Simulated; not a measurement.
# Simulated STM of Au(310), part 2 of 2

Wanted: filled- and empty-state images of Au(310).

Plane-wave DFT, PBE-D3(BJ), built-in PAW (the session's first sound run).

So far, work function, upper face (eV): step 2 (relaxation) 5.04; step 3 (band densities for the images) 5.05.

## Step 4: Another functional: hamiltonian.xc = "r2scan"

This step: plane-wave DFT, r2SCAN, built-in PAW; Tersoff-Hamann images, but for the change named below.

The geometry is kept and the functional is r2SCAN; other changes against the main runs: but for the change named below files, cutoff 420 → 500 and no dispersion term, which doesn't act on the electrons.

File input.yaml:

```yaml
crystal:
  lattice:
    - [4.08, 0.0, 0.0]
    - [0.0, 6.45104643, 0.0]
    - [0.0, 0.0, 25.3863603548]
  atoms:
    - { symbol: Au, position: [0.5, 0.9, 0.3348254685] }
    - { symbol: Au, position: [0.0, 0.2, 0.3602369349] }
    - { symbol: Au, position: [0.5, 0.5, 0.3856484013] }
    - { symbol: Au, position: [0.0, 0.8, 0.4110598677] }
    - { symbol: Au, position: [0.5, 0.1045933135, 0.4380103046] }
    - { symbol: Au, position: [0.0, 0.4061151731, 0.4634627082] }
    - { symbol: Au, position: [0.5, 0.7100868643, 0.4904464991] }
    - { symbol: Au, position: [0.0, 0.0050517856, 0.516560686] }
    - { symbol: Au, position: [0.5, 0.3034604754, 0.5410955207] }
    - { symbol: Au, position: [0.0, 0.6009120155, 0.5653325459] }
    - { symbol: Au, position: [0.5, 0.9247622694, 0.5965085554] }
    - { symbol: Au, position: [0.0, 0.2134140497, 0.6253106839] }
    - { symbol: Au, position: [0.5, 0.5039395766, 0.6440772731] }
    - { symbol: Au, position: [0.0, 0.7960006317, 0.6640084995] }
kpoints:
  mp_grid: { grid: [14, 10, 1] }
hamiltonian:
  xc: r2scan
scf:
  occupations: { method: fermi_dirac, width: 0.05 }
  convergence: { dr2_threshold: 1.0e-09 }
  n_extra_bands: 28
efield:
  axis: 3
  dipole_correction: true
  ramp_position: 0.97
  ramp_width: 0.06
output:
  band_densities: [{ e_range: [-0.5, 0] }, { e_range: [0, 0.5] }]
  write_potential: true
  write_density: true
  volumetric_format: npy
```

Command:

```console
> dft run input.yaml --threads 4 --pin off --max-ram 12288MiB --backend cpu --events-out ev --progress --plain --runs-dir out
```

Wall time 9.9 min (4 threads of Arm Neoverse V1, shared host); peak memory 8.1 GiB.

Numbers from this step:

| Quantity | Value |
| --- | --- |
| energy at zero smearing | -184285.3942 eV |
| work function, upper face | 5.059 eV |
| work function, lower face | 5.007 eV |
| dipole along the normal | -0.007588 e·Å |
| decay constant at -0.5 V | 1.256 Å⁻¹ |
| decay constant at +0.5 V | 1.245 Å⁻¹ |
| step between the vacuum levels | 0.05217 eV |

Tip height over the top atom over a1 and a2. Constant current at the density 1.652e-04 e/Å^3, sample bias -0.5 V.

Ten even steps from '0' (2.04 Å) to '9' (2.87 Å):
```
888877766655444444455666777888
999888877665555455556677888899
999998887766655555666778889999
999999888776665556667788899999
999999888776666666667788899999
999999888776666666667788899999
999988877766665556666777888999
888887777666555555566677778888
777776666655555555555666667777
666665555555555555555555556666
444444444444444444444444444444
333333333444444444444433333333
222222233333333333333333222222
111111222223333333332222211111
000011111222222222222211111000
000000111111111211111111100000
000000000011111111111000000000
111100000000000000000000000111
111111100000000000000000111111
222221111000000000000011112222
333332222111000000011122223333
444444333221111111112233344444
666555544333222222233344555566
777766655544333333344555666777
```
Columns: a1 from 0 to 0.967; rows upwards: a2 from 0 to 0.958.

Tip height over the top atom over a1 and a2. Constant current at the density 1.370e-04 e/Å^3, sample bias +0.5 V.

Ten even steps from '_' (1.87 Å) to '@' (2.89 Å):
```
%%%%%%%%%%######****++++++==========++++++****######%%%%%%%%
@@@@@@%%%%%%%%######****++++++++++++++****######%%%%%%%%@@@@
@@@@@@@@@@@@%%%%%%####******************####%%%%%%@@@@@@@@@@
@@@@@@@@@@@@@@%%%%%%####**************####%%%%%%@@@@@@@@@@@@
@@@@@@@@@@@@@@%%%%%%######**********######%%%%%%@@@@@@@@@@@@
@@@@@@@@@@@@@@%%%%%%######**********######%%%%%%@@@@@@@@@@@@
@@@@@@@@@@%%%%%%%%######**************######%%%%%%%%@@@@@@@@
@@@@%%%%%%%%%%%%######******************######%%%%%%%%%%%%@@
%%%%%%%%%%########**************************########%%%%%%%%
############**************++++++++++**************##########
**************++++++++++++++++++++++++++++++++++************
++++++++++++++++++++++++++++++++++++++++++++++++++++++++++++
============================================================
------------------------==============----------------------
::::::::::::::::------------------------------::::::::::::::
::::::::::::::::::::::::::::::::::::::::::::::::::::::::::::
::::::::::::......................................::::::::::
::::::::::..............______________..............::::::::
::::::::::::........______________________........::::::::::
--------::::::::......__________________......::::::::------
======--------::::::....______________....::::::--------====
++++++++======------::::..............::::------======++++++
**********++++++====------::::::::::------====++++++********
##########******++++======----------======++++******########
```
Columns: a1 from 0 to 0.967; rows upwards: a2 from 0 to 0.958.

The work function comes to 5.06 eV, +0.01 eV from the first level.

## Step 5: Another functional: hamiltonian.xc = "rpbe"

This step: plane-wave DFT, RPBE, built-in PAW; Tersoff-Hamann images, but for the change named below.

The geometry is kept and the functional is RPBE; other changes against the main runs: but for the change named below files and no dispersion term, which doesn't act on the electrons.

input.yaml: that of step 4 with these lines changed.

```diff
@@ -23,3 +23,3 @@
 hamiltonian:
-  xc: r2scan
+  xc: rpbe
 scf:
```

Run time: 4.8 min. Hardware: 4 threads; peak memory 5.8 GiB.

This step gave:

| Item | Value |
| --- | --- |
| energy at zero smearing | -184286.1736 eV |
| work function, upper face | 4.873 eV |
| work function, lower face | 4.823 eV |
| dipole along the normal | -0.007186 e·Å |
| decay constant at -0.5 V | 1.206 Å⁻¹ |
| decay constant at +0.5 V | 1.192 Å⁻¹ |
| step between the vacuum levels | 0.04940 eV |

Tip height over the top atom over a1 and a2. Constant current at the density 2.065e-04 e/Å^3, sample bias -0.5 V.

Ten even steps from '_' (2.01 Å) to '@' (2.90 Å):
```
%%%%%%########****++++======------======++++****########%%%%
@@%%%%%%%%%%######****++++++======++++++****######%%%%%%%%%%
@@@@@@@@@@%%%%%%####******++++++++++******####%%%%%%@@@@@@@@
@@@@@@@@@@@@%%%%%%####******++++++******####%%%%%%@@@@@@@@@@
@@@@@@@@@@@@%%%%%%######**************######%%%%%%@@@@@@@@@@
@@@@@@@@@@@@%%%%%%####********++********####%%%%%%@@@@@@@@@@
@@@@@@%%%%%%%%######******++++++++++******######%%%%%%%%@@@@
%%%%%%%%########********++++++++++++++********########%%%%%%
######************++++++++++++++++++++++++++************####
++++++++++++++++++++++==================++++++++++++++++++++
============================================================
::::::::::------------==================------------::::::::
..........::::::::--------------------------::::::::........
________........::::::::--------------::::::::........______
__________..........::::::::::::::::::::::..........________
______________..................................____________
........______________________________________________......
................______________________________..............
::::::::::........__________________________........::::::::
----------::::::::....__________________....::::::::--------
============------::::..................::::------==========
********++++++======----::::::::::::::----======++++++******
##########******++++====--------------====++++******########
```
Columns: a1 from 0 to 0.967; rows upwards: a2 from 0 to 0.978.

Tip height over the top atom over a1 and a2. Constant current at the density 1.745e-04 e/Å^3, sample bias +0.5 V.

Ten even steps from '0' (1.74 Å) to '9' (2.94 Å):
```
888877776655444444455667777888
998888877766555555566777888889
999998888776666566667788889999
999999988877666666677888999999
999999988877766666777888999999
999999988877766666777888999999
999999888777666666677788899999
998888887776666666667778888889
888877777666666666666677777888
777776666666555555566666667777
666666555555555555555555566666
555555444555555555555544455555
333344444444444444444444444333
333333333333333333333333333333
222222222233333333333222222222
222222222222222222222222222222
222222111111111111111111122222
222222211110000000001111222222
333322221110000000001112222333
444433332211000000011223333444
555554443322111111122334445555
666666555443322222334455566666
777777666554443334445566677777
```
Columns: a1 from 0 to 0.967; rows upwards: a2 from 0 to 0.978.

The work function comes to 4.87 eV, -0.18 eV from the first level.

## Step 6: The same run with other settings

This step: plane-wave DFT, PBE-D3(BJ), built-in PAW; Tersoff-Hamann images.

A run with a changed input: it repeats the earlier run that gave the images with kpoints.mp_grid.grid from [14, 10, 1] to [4, 3, 1]; its output block differs too.

input.yaml: that of step 5 with these lines changed.

```diff
@@ -21,5 +21,6 @@
 kpoints:
-  mp_grid: { grid: [14, 10, 1] }
+  mp_grid: { grid: [4, 3, 1] }
 hamiltonian:
-  xc: rpbe
+  xc: pbe
+  dispersion: d3bj
 scf:
```

It took 32 s on 4 threads; peak memory 2.3 GiB; 2.1 min of CPU time.

| quantity | this run | earlier run | difference |
| --- | --- | --- | --- |
| work function, upper face (eV) | 5.010 | 5.051 | -0.041 |
| work function, lower face (eV) | 4.964 | 5.000 | -0.036 |
| dipole along the normal (e·Å) | -0.006666 | -0.007407 | 7.4e-4 |
| decay constant at -0.5 V (Å⁻¹) | 1.250 | 1.232 | 0.018 |
| corrugation at -0.5 V, setpoint from 2.5 Å (Å) | 0.9736 | 0.8668 | 0.11 |
| decay constant at +0.5 V (Å⁻¹) | 1.216 | 1.218 | -0.0020 |
| corrugation at +0.5 V, setpoint from 2.5 Å (Å) | 0.9106 | 1.166 | -0.26 |

What moves beyond 0.01 in its unit (for the dipole 0.5 % and 5e-5 e·Å, for corrugations under 0.1 Å a tenth of their size): corrugation at +0.5 V, setpoint from 2.5 Å (-0.255 Å), dipole along the normal (+0.000741 e·Å), corrugation at -0.5 V, setpoint from 2.5 Å (+0.107 Å), work function, upper face (-0.0413 eV) and work function, lower face (-0.0362 eV), among others.

The change shows in the results, which are not taken further.

## Step 7: A changed input: scf.mixing.preconditioner = "kerker_dos"

Another changed input: it repeats the earlier run that gave the images with scf.mixing.preconditioner to kerker_dos; its output block differs too.

input.yaml: that of step 6 with these lines changed.

```diff
@@ -21,3 +21,3 @@
 kpoints:
-  mp_grid: { grid: [4, 3, 1] }
+  mp_grid: { grid: [14, 10, 1] }
 hamiltonian:
@@ -29,2 +29,3 @@
   n_extra_bands: 28
+  mixing: { preconditioner: kerker_dos }
 efield:
```

The job ended after 9.4 min (4 threads; peak memory 5.8 GiB; 37 min of CPU time).

This step gave:

| Quantity | Value |
| --- | --- |
| energy at zero smearing | -184094.2272 eV |
| work function, upper face | 5.051 eV |
| work function, lower face | 5.000 eV |
| dipole along the normal | -0.007415 e·Å |
| decay constant at -0.5 V | 1.232 Å⁻¹ |
| decay constant at +0.5 V | 1.218 Å⁻¹ |
| step between the vacuum levels | 0.05097 eV |

Tip height over the top atom over a1 and a2. Constant current at the density 1.918e-04 e/Å^3, sample bias -0.5 V.

Ten even steps from '_' (2.02 Å) to '@' (2.88 Å):
```
%%%%##########****++++========--========++++****##########%%
%%%%%%%%%%%%######****++++++======++++++****######%%%%%%%%%%
@@@@@@@@@@%%%%%%####******++++++++++******####%%%%%%@@@@@@@@
@@@@@@@@@@@@%%%%%%####********++********####%%%%%%@@@@@@@@@@
@@@@@@@@@@@@@@%%%%######**************######%%%%@@@@@@@@@@@@
@@@@@@@@@@@@%%%%%%####******************####%%%%%%@@@@@@@@@@
@@@@@@%%%%%%%%######********++++++********######%%%%%%%%@@@@
%%%%%%%%########********++++++++++++++********########%%%%%%
########**********++++++++++++++++++++++++++**********######
++++++++++++++++++++++++++++======++++++++++++++++++++++++++
============================================================
::::::::--------------==================--------------::::::
..........::::::::--------------------------::::::::........
______..........::::::::::----------::::::::::..........____
__________..........::::::::::::::::::::::..........________
______________..................................____________
....______________________________________________________..
..............__________________________________............
::::::::::........__________________________........::::::::
----------::::::......__________________......::::::--------
============------::::..................::::------==========
******++++++++======----::::::::::::::----======++++++++****
##########******++++====--------------====++++******########
```
Columns: a1 from 0 to 0.967; rows upwards: a2 from 0 to 0.978.

Tip height over the top atom over a1 and a2. Constant current at the density 1.600e-04 e/Å^3, sample bias +0.5 V.

Ten even steps from '0' (1.76 Å) to '9' (2.93 Å):
```
888777766655444444455666777788
988888877766555555566777888888
999998888776665556667788889999
999999988877666666677888999999
999999988877766666777888999999
999999988877766666777888999999
999999888777666666677788899999
998888887776666666667778888889
888877777666666666666677777888
777776666666555555566666667777
666665555555555555555555556666
555554444444555555544444445555
333344444444444444444444444333
333333333333333333333333333333
222222222223333333332222222222
222222222222222222222222222222
222222111111111111111111122222
222222111110000000001111122222
333322221110000000001112222333
444433322211000000011222333444
555554443322111111122334445555
666665554443322222334445556666
777777666554433333445566677777
```
Columns: a1 from 0 to 0.967; rows upwards: a2 from 0 to 0.978.

| quantity | this run | earlier run | difference |
| --- | --- | --- | --- |
| work function, upper face (eV) | 5.051 | 5.051 | 2.6e-5 |
| work function, lower face (eV) | 5.000 | 5.000 | -2.8e-5 |
| dipole along the normal (e·Å) | -0.007415 | -0.007407 | -7.8e-6 |
| decay constant at -0.5 V (Å⁻¹) | 1.232 | 1.232 | -4.3e-6 |
| corrugation at -0.5 V, setpoint from 2.5 Å (Å) | 0.8668 | 0.8668 | -1.4e-6 |
| decay constant at +0.5 V (Å⁻¹) | 1.218 | 1.218 | -6.9e-6 |
| corrugation at +0.5 V, setpoint from 2.5 Å (Å) | 1.166 | 1.166 | -4.5e-6 |

Nothing in the table moves by 0.01 in its unit (for the dipole 0.5 % and 5e-5 e·Å). The run took 32 SCF cycles against 10.

## Step 8: Outcome

```yaml
work_function: 5.05 eV
filled_states_sample_bias_minus_0p1_v_setpoint_the_mean_density_at_2p5_a: corrugation 0.97 Å, highest over Au
filled_states_sample_bias_minus_0p1_v_setpoint_the_mean_density_at_4_a: corrugation 0.60 Å, highest over Au
filled_states_sample_bias_minus_0p5_v_setpoint_the_mean_density_at_2p5_a: corrugation 0.87 Å, highest over Au
filled_states_sample_bias_minus_0p5_v_setpoint_the_mean_density_at_4_a: corrugation 0.54 Å, highest over Au
filled_states_sample_bias_minus_1_v_setpoint_the_mean_density_at_2p5_a: corrugation 0.93 Å, highest over Au
filled_states_sample_bias_minus_1_v_setpoint_the_mean_density_at_4_a: corrugation 0.53 Å, highest over Au
empty_states_sample_bias_plus_0p1_v_setpoint_the_mean_density_at_2p5_a: corrugation 1.1 Å, highest over Au
empty_states_sample_bias_plus_0p1_v_setpoint_the_mean_density_at_4_a: corrugation 0.78 Å, highest over Au
empty_states_sample_bias_plus_0p5_v_setpoint_the_mean_density_at_2p5_a: corrugation 1.2 Å, highest over Au
empty_states_sample_bias_plus_0p5_v_setpoint_the_mean_density_at_4_a: corrugation 0.75 Å, highest over Au
empty_states_sample_bias_plus_1_v_setpoint_the_mean_density_at_2p5_a: corrugation 1.2 Å, highest over Au
empty_states_sample_bias_plus_1_v_setpoint_the_mean_density_at_4_a: corrugation 0.69 Å, highest over Au
```

**Reading.** The bright spots lie over Au in the filled states and over Au in the empty states, with corrugations from 0.53 to 1.2 Å. Between 3 and 5 Å the density falls as exp(−2κz) with κ from 1.16 to 1.25 Å⁻¹, so the current drops by a factor of 10 to 12 per ångström. On this stepped face the corrugation is mostly the profile of the step. Windows of 0.1 eV or less hold few states of the mesh, so their images are sensitive to sampling. The Tersoff-Hamann model takes an s-wave tip and leaves out forces between tip and sample. Images nearer than 3 Å are at the edge of what it can describe. The in-plane cell was held at the value typed in, not relaxed. Spin-orbit coupling is left out, which matters for the bands of elements this heavy.

[Logs are printed without paths, hosts, clocks, repeated set-up lines and the standing remarks that a program may print on its own settings, such as how far it seeks lower states.]

[Hosts, paths, dates, database ids (printed as entryN), source tags and the programs' standing remarks are cut or masked in the printed files.]
